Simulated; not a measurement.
# Is NbGeB in the AlB2 type a stable metal?

The plan: relax NbGeB in the AlB2 type, check its phonons, and, if the lattice is stable, compute its Eliashberg function and ρ(T).

Method: DFT PBEsol, scalar-relativistic, plane waves, PAW; PAW set soft_1.

The structure was built from a prototype and need not be the compound's stable phase.

## 1. Set-up

Symmetry: P-6m2, No. 187, hexagonal system. Conventional cell: a = 3.740 Å, b = 3.740 Å, c = 3.927 Å, α = 90.00°, β = 90.00°, γ = 120.00°. Nearest to Nb lie 6 Ge at 2.92 Å and 6 B at 2.92 Å. Nearest to B lie 3 Ge at 2.16 Å and 6 Nb at 2.92 Å. Nearest to Ge lie 3 B at 2.16 Å and 6 Nb at 2.92 Å. Farther neighbours are not listed.

## 2. Rough relaxation

Large forces or a large pressure at the start call for a first relaxation with loose thresholds.

input.yaml reads:

```yaml
crystal:
  lattice:
    - [3.73996, 0.0, 0.0]
    - [-1.86998, 3.2389, 0.0]
    - [0.0, 0.0, 3.92695]
  atoms:
    - { symbol: Nb, position: [0.0, 0.0, 0.0] }
    - { symbol: B, position: [0.33333333, 0.66666667, 0.5] }
    - { symbol: Ge, position: [0.66666667, 0.33333333, 0.5] }
kpoints:
  mp_grid: { grid: [6, 6, 6] }
hamiltonian:
  xc: pbesol
  pseudopotentials: { kind: paw, paw: { folder: soft_1 }, xc_functional: pbe }
scf:
  occupations: { method: gaussian, width: 0.1 }
output:
  forces: true
  stress: true
  eigenvalues: true
relax:
  adjacent_minimum: "off"
  f_tol: 0.05
  max_steps: 80
  cell: { stress_tol: 0.5 }
```

Launch:

```sh
dft run input.yaml --threads 4 --pin off --max-ram 12288MiB --backend cpu --events-out ev --progress --plain --runs-dir out
```

Numbers of over 12 decimals in the logs are rounded to 6 here.

The log of the run:

```text
The last accepted step is kept in <dir> (removed where the run ends without a failure and the disk answers)
Engine: dft, aarch64-unknown-linux-gnu
Pseudopotentials: kind: paw
Pseudopotential: Nb, paw, valence charge 13, recommended cutoff 420 eV (normal), soft_1/Nb.paw
Pseudopotential: B, paw, valence charge 3, recommended cutoff 420 eV (normal), soft_1/B.paw
Pseudopotential: Ge, paw, valence charge 14, recommended cutoff 420 eV (normal), soft_1/Ge.paw
Functional definition: PBEsol
  exchange = pbesol_x
  correlation = pbesol_c
Crystal: 3 atoms, lattice volume = 47.569 Å³
Basis set: ecut = 420 eV, 925 PW (Γ), exchange–correlation on 50×50×54 points (8 copies of the dense FFT grid, shifted against one another)
Bands: 19, of which v1, the nominal top of the filled ones, is band 15 counted from 1 (14 counted from 0)
Symmetry: 12 space group operations
Space group: P-6m2 (ITA 187), of the structure as read, at distance tolerance 3.6e-5 Å
k-points: 28 of 216 (time reversal used)
Non-local potential: Nb, projectors of the file, l = 0: 3, l = 1: 2, l = 2: 2, l = 3: 1
Non-local potential: B, projectors of the file, l = 0: 2, l = 1: 2, l = 2: 1
Non-local potential: Ge, projectors of the file, l = 0: 2, l = 1: 2, l = 2: 3, l = 3: 1
PAW form: soft (Blöchl's): semilocal exchange-correlation on the pseudo side does not see the compensation charge
PAW frozen core: Nb, regenerated for the run's functional, and the local potential with it (the file was generated under x = pbe(κ = 0.804, μ = 0.219515), c = pbe(β = 0.066725))
PAW frozen core: B, regenerated for the run's functional, and the local potential with it (the file was generated under x = pbe(κ = 0.804, μ = 0.219515), c = pbe(β = 0.066725))
PAW frozen core: Ge, regenerated for the run's functional, and the local potential with it (the file was generated under x = pbe(κ = 0.804, μ = 0.219515), c = pbe(β = 0.066725))
PAW one-centre angular grid: Nb, 590 points (default); XC on 64 Gauss nodes
PAW one-centre angular grid: B, 110 points (default); XC on 64 Gauss nodes
PAW one-centre angular grid: Ge, 590 points (default); XC on 64 Gauss nodes
Initial density: superposition of atomic densities (chi_scale 0.1, normalization cell, long waves kept (reshape's long-wave potential 0.00 eV rms))
Initial wavefunctions: pseudopotential atomic-orbital guess
Functional: x = pbesol(κ = 0.804, μ = 0.123457), c = pbesol(β = 0.046)
SCF iter   1: F=—  HF=-8901.163686 eV  |F-HF|=—  |Δ(HF+E_count)|=         —  Δρ=7.52e-2  dr2=5.89e0  ethr=3.10e-3  ⟨swp⟩=5.6  Hψ=5072  notcnv=0
automatic band count: the SCF goes on with 23 bands, as 19 were too few: the levels above may hold too much charge
preconditioner: auto → Kerker (q_TF=auto, 2.527 Å⁻¹)  [metal: Δε(μ)=0.049 eV  Ē_g=17.137 eV  σ=0.100 eV  W_gap=0.26  n_scr=20 (ndim 8)  ℏωp=25.3 eV  f_vac=0.000  D(μ)=1.38/eV (n_scr^D=8)]
SCF iter   2: F=—  HF=-8900.077912 eV  |F-HF|=—  |Δ(HF+E_count)|=    1.09e0  Δρ=2.51e-2  dr2=3.22e-1  ethr=3.10e-3  ⟨swp⟩=3.0  Hψ=1371  notcnv=0  defer=53
SCF iter   3: F=—  HF=-8900.023118 eV  |F-HF|=—  |Δ(HF+E_count)|=   5.48e-2  Δρ=1.23e-2  dr2=5.03e-2  ethr=1.07e-3  ⟨swp⟩=2.1  Hψ=824  notcnv=0  defer=53
SCF iter   4: F=—  HF=-8900.015294 eV  |F-HF|=—  |Δ(HF+E_count)|=   7.82e-3  Δρ=1.36e-3  dr2=1.04e-3  ethr=1.68e-4  ⟨swp⟩=2.8  Hψ=1070  notcnv=0  defer=53
SCF iter   5: F=—  HF=-8900.015270 eV  |F-HF|=—  |Δ(HF+E_count)|=   2.45e-5  Δρ=5.72e-4  dr2=1.18e-4  ethr=3.46e-6  ⟨swp⟩=2.0  Hψ=903  notcnv=0  defer=53
SCF iter   6: F=—  HF=-8900.015037 eV  |F-HF|=—  |Δ(HF+E_count)|=   2.33e-4  Δρ=1.66e-4  dr2=1.71e-5  ethr=3.92e-7  ⟨swp⟩=2.0  Hψ=880  notcnv=0  defer=53
SCF iter   7: F=—  HF=-8900.015050 eV  |F-HF|=—  |Δ(HF+E_count)|=   1.23e-5  Δρ=6.30e-5  dr2=2.90e-6  ethr=5.71e-8  ⟨swp⟩=2.0  Hψ=800  notcnv=0  defer=53
SCF iter   8: F=-8900.015049 eV  HF=-8900.015049 eV  |F-HF|=3.62e-8  |Δ(HF+E_count)|=   7.08e-7  Δρ=1.15e-5  dr2=6.52e-8  ethr=3.33e-10  ⟨swp⟩=8.0  Hψ=2970  notcnv=0
SCF 1 converged in 8 iterations: F = -8900.015049 eV  dr2 = 6.52e-8
  greatest PAW one-centre occupation: 0.998 electrons in one spin orbital (limit 2), on the Ge atom at site 2 (counted from 0), in its partial waves of l = 2
relax step   1: F+E_penalty+E_count = -8900.01504885 eV  Δ(F+E_penalty+E_count) = +0.000e0 eV  max|allowed force component| = 6.168e-17 eV/Å  Δτ_max = 0.0000 Å  P = -25.295 GPa  Ω = 47.569 Å³  (8 SCF iters, dr2 threshold 1.00e-7 eV, accepted)
Crystal: 3 atoms, lattice volume = 42.285 Å³
Basis set: ecut = 420 eV, 829 PW (Γ), exchange–correlation on 50×50×54 points (8 copies of the dense FFT grid, shifted against one another)
Bands: 23, of which v1, the nominal top of the filled ones, is band 15 counted from 1 (14 counted from 0)
Initial density: handed on by an earlier stage of this run
Initial wavefunctions: those handed on with the density
iter 1 solved again at ethr=4.01e-4 eV; its pass at ethr=3.10e-3 eV (dr2=1.20e-1 eV) is discarded
SCF iter   1: F=—  HF=-8900.727943 eV  |F-HF|=—  |Δ(HF+E_count)|=         —  Δρ=1.15e-2  dr2=1.20e-1  ethr=4.01e-4  ⟨swp⟩=1.0  Hψ=3472  notcnv=0
preconditioner: auto → none  [metal: Δε(μ)=0.030 eV  Ē_g=18.391 eV  σ=0.100 eV  W_gap=0.17  n_scr=8 (ndim 8)  ℏωp=26.8 eV  f_vac=0.000  D(μ)=2.05/eV (n_scr^D=20)]
SCF iter   2: F=—  HF=-8900.706553 eV  |F-HF|=—  |Δ(HF+E_count)|=   2.14e-2  Δρ=4.66e-3  dr2=1.85e-2  ethr=4.01e-4  ⟨swp⟩=2.0  Hψ=771  notcnv=0
SCF iter   3: F=—  HF=-8900.703070 eV  |F-HF|=—  |Δ(HF+E_count)|=   3.48e-3  Δρ=6.87e-4  dr2=2.50e-4  ethr=6.17e-5  ⟨swp⟩=1.5  Hψ=659  notcnv=0
SCF iter   4: F=—  HF=-8900.703065 eV  |F-HF|=—  |Δ(HF+E_count)|=   4.92e-6  Δρ=2.14e-4  dr2=1.30e-5  ethr=8.33e-7  ⟨swp⟩=2.6  Hψ=953  notcnv=0
iter 5 did not close the SCF: its close was put off for the readings that it lacked (scf_convergence_deferred on its scf_iter line)
SCF iter   5: F=-8900.703065 eV  HF=-8900.703065 eV  |F-HF|=6.72e-8  |Δ(HF+E_count)|=   5.17e-8  Δρ=3.18e-5  dr2=1.80e-7  ethr=4.34e-8  ⟨swp⟩=2.6  Hψ=1054  notcnv=0
SCF iter   6: F=-8900.703065 eV  HF=-8900.703065 eV  |F-HF|=8.13e-8  |Δ(HF+E_count)|=   4.30e-8  Δρ=9.45e-6  dr2=3.56e-8  ethr=6.01e-10  ⟨swp⟩=2.2  Hψ=2212  notcnv=0
SCF 2 converged in 6 iterations: F = -8900.703065 eV  dr2 = 3.56e-8
relax step   2: F+E_penalty+E_count = -8900.70306466 eV  Δ(F+E_penalty+E_count) = -6.880e-1 eV  max|allowed force component| = 1.369e-16 eV/Å  Δτ_max = 0.0000 Å  P = -14.762 GPa  Ω = 42.285 Å³  energy of the carried Pulay correction = +1.905e-3 eV  (6 SCF iters, dr2 threshold 3.00e-7 eV, accepted)
Crystal: 3 atoms, lattice volume = 37.696 Å³
Basis set: ecut = 420 eV, 761 PW (Γ), exchange–correlation on 50×50×54 points (8 copies of the dense FFT grid, shifted against one another)
iter 1 solved again at ethr=3.65e-4 eV; its pass at ethr=3.10e-3 eV (dr2=1.09e-1 eV) is discarded
SCF iter   1: F=—  HF=-8900.922948 eV  |F-HF|=—  |Δ(HF+E_count)|=         —  Δρ=1.21e-2  dr2=1.10e-1  ethr=3.65e-4  ⟨swp⟩=1.1  Hψ=3514  notcnv=0
preconditioner: auto → none  [metal: Δε(μ)=0.066 eV  Ē_g=22.826 eV  σ=0.100 eV  W_gap=0.35  n_scr=8 (ndim 8)  ℏωp=32.0 eV  f_vac=0.000  D(μ)=2.00/eV (n_scr^D=20)]
SCF iter   2: F=—  HF=-8900.901351 eV  |F-HF|=—  |Δ(HF+E_count)|=   2.16e-2  Δρ=5.10e-3  dr2=1.87e-2  ethr=3.65e-4  ⟨swp⟩=2.0  Hψ=804  notcnv=0
SCF iter   3: F=—  HF=-8900.897347 eV  |F-HF|=—  |Δ(HF+E_count)|=   4.00e-3  Δρ=7.42e-4  dr2=2.78e-4  ethr=6.22e-5  ⟨swp⟩=1.5  Hψ=686  notcnv=0
SCF iter   4: F=—  HF=-8900.897304 eV  |F-HF|=—  |Δ(HF+E_count)|=   4.28e-5  Δρ=2.28e-4  dr2=1.41e-5  ethr=9.26e-7  ⟨swp⟩=2.2  Hψ=965  notcnv=0
SCF iter   5: F=—  HF=-8900.897303 eV  |F-HF|=—  |Δ(HF+E_count)|=   1.12e-6  Δρ=4.05e-5  dr2=3.11e-7  ethr=4.69e-8  ⟨swp⟩=2.0  Hψ=944  notcnv=0
SCF iter   6: F=-8900.897302 eV  HF=-8900.897302 eV  |F-HF|=1.70e-8  |Δ(HF+E_count)|=   1.57e-7  Δρ=1.75e-5  dr2=3.81e-8  ethr=1.00e-9  ⟨swp⟩=5.3  Hψ=2565  notcnv=0
SCF 3 converged in 6 iterations: F = -8900.897302 eV  dr2 = 3.81e-8
relax step   3: F+E_penalty+E_count = -8900.89730248 eV  Δ(F+E_penalty+E_count) = -1.942e-1 eV  max|allowed force component| = 5.089e-17 eV/Å  Δτ_max = 0.0000 Å  P = +3.711 GPa  Ω = 37.696 Å³  energy of the carried Pulay correction = +3.746e-3 eV  (6 SCF iters, dr2 threshold 3.00e-7 eV, accepted)
[...]
relax step   4: F+E_penalty+E_count = -8900.90577498 eV  Δ(F+E_penalty+E_count) = -8.472e-3 eV  max|allowed force component| = 7.286e-17 eV/Å  Δτ_max = 0.0000 Å  P = -0.521 GPa  Ω = 38.467 Å³  energy of the carried Pulay correction = +3.406e-3 eV  (6 SCF iters, dr2 threshold 3.00e-7 eV, accepted)
[...]
relax step   5: F+E_penalty+E_count = -8900.90610558 eV  Δ(F+E_penalty+E_count) = -3.306e-4 eV  max|allowed force component| = 2.814e-17 eV/Å  Δτ_max = 0.0000 Å  P = -0.020 GPa  Ω = 38.358 Å³  energy of the carried Pulay correction = +3.449e-3 eV  (6 SCF iters, dr2 threshold 3.00e-7 eV, accepted)
Basis set: ecut = 420 eV, 761 PW (Γ), exchange–correlation on 48×48×48 points (8 copies of the dense FFT grid, shifted against one another)
Initial wavefunctions: pseudopotential atomic-orbital guess (no wavefunctions were taken with the density)
iter 1 solved again at ethr=3.56e-8 eV; its pass at ethr=3.10e-3 eV (dr2=1.07e-5 eV) is discarded
SCF iter   1: F=—  HF=-8900.904044 eV  |F-HF|=—  |Δ(HF+E_count)|=         —  Δρ=1.87e-4  dr2=1.85e-6  ethr=3.56e-8  ⟨swp⟩=2.4  Hψ=4467  notcnv=0
preconditioner: auto → none  [metal: Δε(μ)=0.048 eV  Ē_g=19.099 eV  σ=0.100 eV  W_gap=0.26  n_scr=8 (ndim 8)  ℏωp=28.1 eV  f_vac=0.000  D(μ)=2.62/eV (n_scr^D=20)]
SCF iter   2: F=—  HF=-8900.904041 eV  |F-HF|=—  |Δ(HF+E_count)|=   2.31e-6  Δρ=1.02e-4  dr2=7.50e-7  ethr=6.16e-9  ⟨swp⟩=2.0  Hψ=784  notcnv=0
SCF iter   3: F=—  HF=-8900.904042 eV  |F-HF|=—  |Δ(HF+E_count)|=   7.58e-7  Δρ=2.20e-5  dr2=3.27e-8  ethr=2.50e-9  ⟨swp⟩=2.4  Hψ=941  notcnv=0
iter 4 did not close the SCF: its close was put off for the readings that it lacked (scf_convergence_deferred on its scf_iter line)
SCF iter   4: F=-8900.904042 eV  HF=-8900.904042 eV  |F-HF|=1.44e-10  |Δ(HF+E_count)|=   1.14e-8  Δρ=3.10e-6  dr2=1.32e-9  ethr=1.09e-10  ⟨swp⟩=2.0  Hψ=956  notcnv=0
iter 5 did not close the SCF: its close was put off for the readings that it lacked (scf_convergence_deferred on its scf_iter line)
SCF iter   5: F=-8900.904042 eV  HF=-8900.904042 eV  |F-HF|=4.37e-11  |Δ(HF+E_count)|=  5.37e-10  Δρ=4.73e-7  dr2=7.70e-11  ethr=4.41e-12  ⟨swp⟩=2.1  Hψ=1030  notcnv=0
SCF iter   6: F=-8900.904042 eV  HF=-8900.904042 eV  |F-HF|=3.64e-12  |Δ(HF+E_count)|=  7.28e-12  Δρ=8.83e-8  dr2=1.37e-12  ethr=1.00e-12  ⟨swp⟩=2.0  Hψ=1796  notcnv=0
SCF 6 converged in 6 iterations: F = -8900.904042 eV  dr2 = 1.37e-12
relax step   6: F+E_penalty+E_count = -8900.90404214 eV  Δ(F+E_penalty+E_count) = +2.063e-3 eV  max|allowed force component| = 1.735e-17 eV/Å  Δτ_max = 0.0000 Å  P = -0.066 GPa  Ω = 38.358 Å³  stress off target by 1.36e-1 GPa  SCF on the basis re-selected at this cell (its energy is not comparable with the rows above)  (6 SCF iters)
basis re-selected at this cell: Δ(F+E_penalty+E_count) = +2.063e-3 eV, ΔP = -0.046 GPa vs the last step (what re-selecting the basis moved, of the pressure what is left beyond the Pulay correction that the steps carried, after the strain that the cell walked since its last selection, with what the two solves' SCF thresholds leave and, on support functions, any second-order correction that the steps lacked; it is no measure of the basis error at this ecutwfc). The dense FFT grid was sized anew with the basis: this SCF ran on 24×24×24 points, the steps before it on 25×25×27, so part of this shift can come from that change (see relax.cell in the input reference). [rest of the remark cut]
SCF converged after 6 iterations
Free energy (F): -8900.904042 eV
Harris-Foulkes:  -8900.904042 eV  (|F-HF|=3.64e-12)
Internal energy: -8900.890966 eV  (E = F + TS)
E sigma→0 (E₀):  -8900.897504 eV
Entropy (-TS):   -0.013076 eV (-4.359 meV/atom)
Fermi energy:    17.106828 eV
--- Per-component energies (eV) ---
  E_band       = -112.447698
  E_kinetic    = 516.771697
  E_local      = -2536.776957  (includes V_loc(G=0)·N_el)
  E_nonlocal   = 328.549305
  E_hartree    = 1151.330895
  E_xc         = -269.363586
  E_vxc        = -305.326183  (∫ρ·V_xc dr)
  E_paw        = -5077.138518  (= ΣΔE_a)
  E_vpaw       = -418.327416  (= ΣTr[D̂ρ^β])
  E_aug_tail   = 0.000056  (compensation charges beyond the density's cutoff)
  E_ewald      = -3015.385216
  E_core_change = 1.121358  (= ΣΔE_core)
  E_smearing   = -0.013076  (= −TS)
  E_closure    = 0.000000  (closes the sum)
  Σ components = -8900.904042   (vs F -8900.904042, Δ=0.00e0)
--- Forces (eV/Å), atoms counted from 1 ---
  atom   1  Nb     0.00000000     0.00000000    -0.00000000
  atom   2  B      0.00000000     0.00000000     0.00000000
  atom   3  Ge     0.00000000     0.00000000    -0.00000000
  max |Σ_I F_I| component: 4.74e-17 eV/Å
--- Stress (GPa, compression-positive) ---
       -0.031397       0.000000       0.000000
        0.000000      -0.031397      -0.000000
       -0.000000      -0.000000      -0.135843
  P = ⅓ Tr σ = -0.0662 GPa (-0.662 kbar)
--- Band table (eV; the first three rows and the last of 28) ---
  k-point 0: bands = [... 11 lower, 12.7615, 13.6032, 14.1539, 17.3612, 17.3612, 17.8220, 18.8220, 18.8220, ... 4 higher]
  k-point 1: bands = [... 11 lower, 13.0431, 13.0431, 15.4137, 16.2483, 16.2483, 18.0550, 18.6183, 18.6183, ... 4 higher]
  k-point 2: bands = [... 11 lower, 13.8465, 13.8465, 15.1631, 15.1631, 16.9097, 17.0779, 17.0779, 18.7422, ... 4 higher]
  k-point 27: bands = [... 11 lower, 10.8408, 12.4241, 12.9785, 18.4254, 19.0893, 19.4829, 19.7195, 19.8081, ... 4 higher]
--- Relaxed structure (5 steps of the walk, 5 accepted, 1 SCFs on fresh bases) ---
  F+E_penalty+E_count = -8900.90404214 eV   max|allowed force component| = 1.735e-17 eV/Å   (the final SCF, on the basis selected at the relaxed cell)
  cell:  # Å, volume = 38.3576 Å³
    - [3.540122, 0.0, 1.062006979790815e-17]
    - [-1.770061, 3.065836, -5.310034898954071e-18]
    - [1.1151051206276696e-17, 0, 3.534141]
  atoms:
    - { symbol: Nb, position: [0, 0, 0] }
    - { symbol: B, position: [0.333333, 0.666667, 0.5] }
    - { symbol: Ge, position: [0.666667, 0.333333, 0.5] }
```

It took 5.8 s on 4 threads of Arm Neoverse V1, shared host; peak memory 0.38 GiB; 21 s of CPU time.

The steps of the relaxation:

```csv
step,energy less that of the first step (eV),largest force component (eV/Å),pressure (GPa),volume (Å³)
1,0.0000,0.0000,-25.30,47.57
2,-0.6880,0.0000,-14.76,42.28
3,-0.8823,0.0000,3.71,37.70
4,-0.8907,0.0000,-0.52,38.47
5,-0.8911,0.0000,-0.02,38.36
6*,-0.8890,0.0000,-0.07,38.36
```

Relaxation steps marked * repeat the geometry before them on a plane-wave basis chosen anew for their cell, so energy and pressure can jump there.

Forces are held to the 12 operations that the run works with; a distortion that breaks them can't arise in this run.

```csv
"conventional cell, symmetrised",before,after,change
a (Å),3.740,3.540,-5.3 %
b (Å),3.740,3.540,-5.3 %
c (Å),3.927,3.534,-10.0 %
volume (Å³/atom),15.86,12.79,-19.4 %
```

The relaxed structure:

```
Nb B Ge
1.0
     3.54012    0.00000    0.00000
    -1.77006    3.06584    0.00000
     0.00000    0.00000    3.53414
Nb B Ge
1 1 1
Direct
  0.00000 0.00000 0.00000
  0.33333 0.66667 0.50000
  0.66667 0.33333 0.50000
```

Numbers from this step:

```yaml
pressure: -0.06621 GPa
volume_per_atom: 12.79 Å³/atom
metallic_on_mesh: yes
gap_on_the_k_mesh: 0 eV
```

The largest force is now zero by symmetry and the largest stress component 0.14 GPa.

## 3. Relaxation

The structure is brought to rest under this functional.

input.yaml, the sections that differ from step 2:

```yaml
crystal:
  lattice:
    - [3.5401221602, 0.0, 0.0]
    - [-1.7700610801, 3.0658357232, 0.0]
    - [0.0, 0.0, 3.5341406518]
  atoms:
    - { symbol: Nb, position: [0.0, 0.0, 0.0] }
    - { symbol: B, position: [0.3333333333, 0.6666666667, 0.5] }
    - { symbol: Ge, position: [0.6666666667, 0.3333333333, 0.5] }
kpoints:
  mp_grid: { grid: [9, 9, 8] }
relax:
  adjacent_minimum: "off"
  f_tol: 0.005
  max_steps: 80
  cell: { stress_tol: 0.05 }
# hamiltonian, scf, output: as in step 2
```

The log of the run:

```text
[the first part of the log is left out]
  E_paw        = -5077.076829  (= ΣΔE_a)
  E_vpaw       = -418.216461  (= ΣTr[D̂ρ^β])
  E_aug_tail   = 0.000062  (compensation charges beyond the density's cutoff)
  E_ewald      = -3018.082756
  E_core_change = 1.121358  (= ΣΔE_core)
  E_smearing   = -0.008848  (= −TS)
  E_closure    = 0.000000  (closes the sum)
  Σ components = -8900.935061   (vs F -8900.935061, Δ=0.00e0)
[...]
--- Stress (GPa, compression-positive) ---
        0.003552       0.000000       0.000000
        0.000000       0.003552      -0.000000
        0.000000      -0.000000      -0.006016
  P = ⅓ Tr σ = 0.0004 GPa (0.004 kbar)
--- Band table (eV; the first three rows and the last of 60) ---
[...]
--- Relaxed structure (4 steps of the walk, 4 accepted, 1 SCFs on fresh bases) ---
[...]
cell:  # Å, volume = 38.2537 Å³
    - [3.567446, 1.5167902373064993e-18, 6.687285523215929e-19]
    - [-1.783723, 3.089499, -3.3436427616079227e-19]
    - [6.675986462734041e-19, 0, 3.470784]
  atoms:
    - { symbol: Nb, position: [0, 0, 0] }
    - { symbol: B, position: [0.333333, 0.666667, 0.5] }
    - { symbol: Ge, position: [0.666667, 0.333333, 0.5] }
```

Run time: 7 s. Hardware: 4 threads; peak memory 0.4 GiB; 25 s of CPU time.

Step by step:

```csv
step,energy less that of the first step (eV),largest force component (eV/Å),pressure (GPa),volume (Å³)
1,0.0000,0.0000,0.03,38.36
2,-0.0074,0.0000,1.99,37.87
3,-0.0095,0.0000,0.22,38.22
4,-0.0096,0.0000,0.00,38.25
5,-0.0096,0.0000,0.00,38.25
```

The log counts 1 steps on a newly chosen plane-wave basis, not all of them marked here; energy and pressure can jump at such steps.

```csv
"conventional cell, symmetrised",before,after,change
a (Å),3.540,3.567,+0.8 %
b (Å),3.540,3.567,+0.8 %
c (Å),3.534,3.471,-1.8 %
volume (Å³/atom),12.79,12.75,-0.3 %
```

Final coordinates:

```cif
data_structure
_symmetry_space_group_name_H-M 'P 1'
_symmetry_Int_Tables_number 1
_cell_length_a 3.5674
_cell_length_b 3.5674
_cell_length_c 3.4708
_cell_angle_alpha 90.000
_cell_angle_beta 90.000
_cell_angle_gamma 120.000
_cell_volume 38.25
loop_
_atom_site_label
_atom_site_type_symbol
_atom_site_fract_x
_atom_site_fract_y
_atom_site_fract_z
_atom_site_occupancy
Nb1 Nb 0.00000 0.00000 0.00000 1
B2 B 0.33333 0.66667 0.50000 1
Ge3 Ge 0.66667 0.33333 0.50000 1
```

Numbers from this step:

```yaml
pressure: 3.63e-4 GPa
volume_per_atom: 12.75 Å³/atom
```

The largest force is now zero by symmetry and the largest stress component 0.0060 GPa.

(Part 1 of 3 ends here.)

[Logs are printed without paths, hosts, clocks, repeated set-up lines and the standing remarks that a program may print on its own settings, such as how far it seeks lower states.]

[Hosts, paths, dates, database ids (printed as entryN), source tags and the programs' standing remarks are cut or masked in the printed files.]
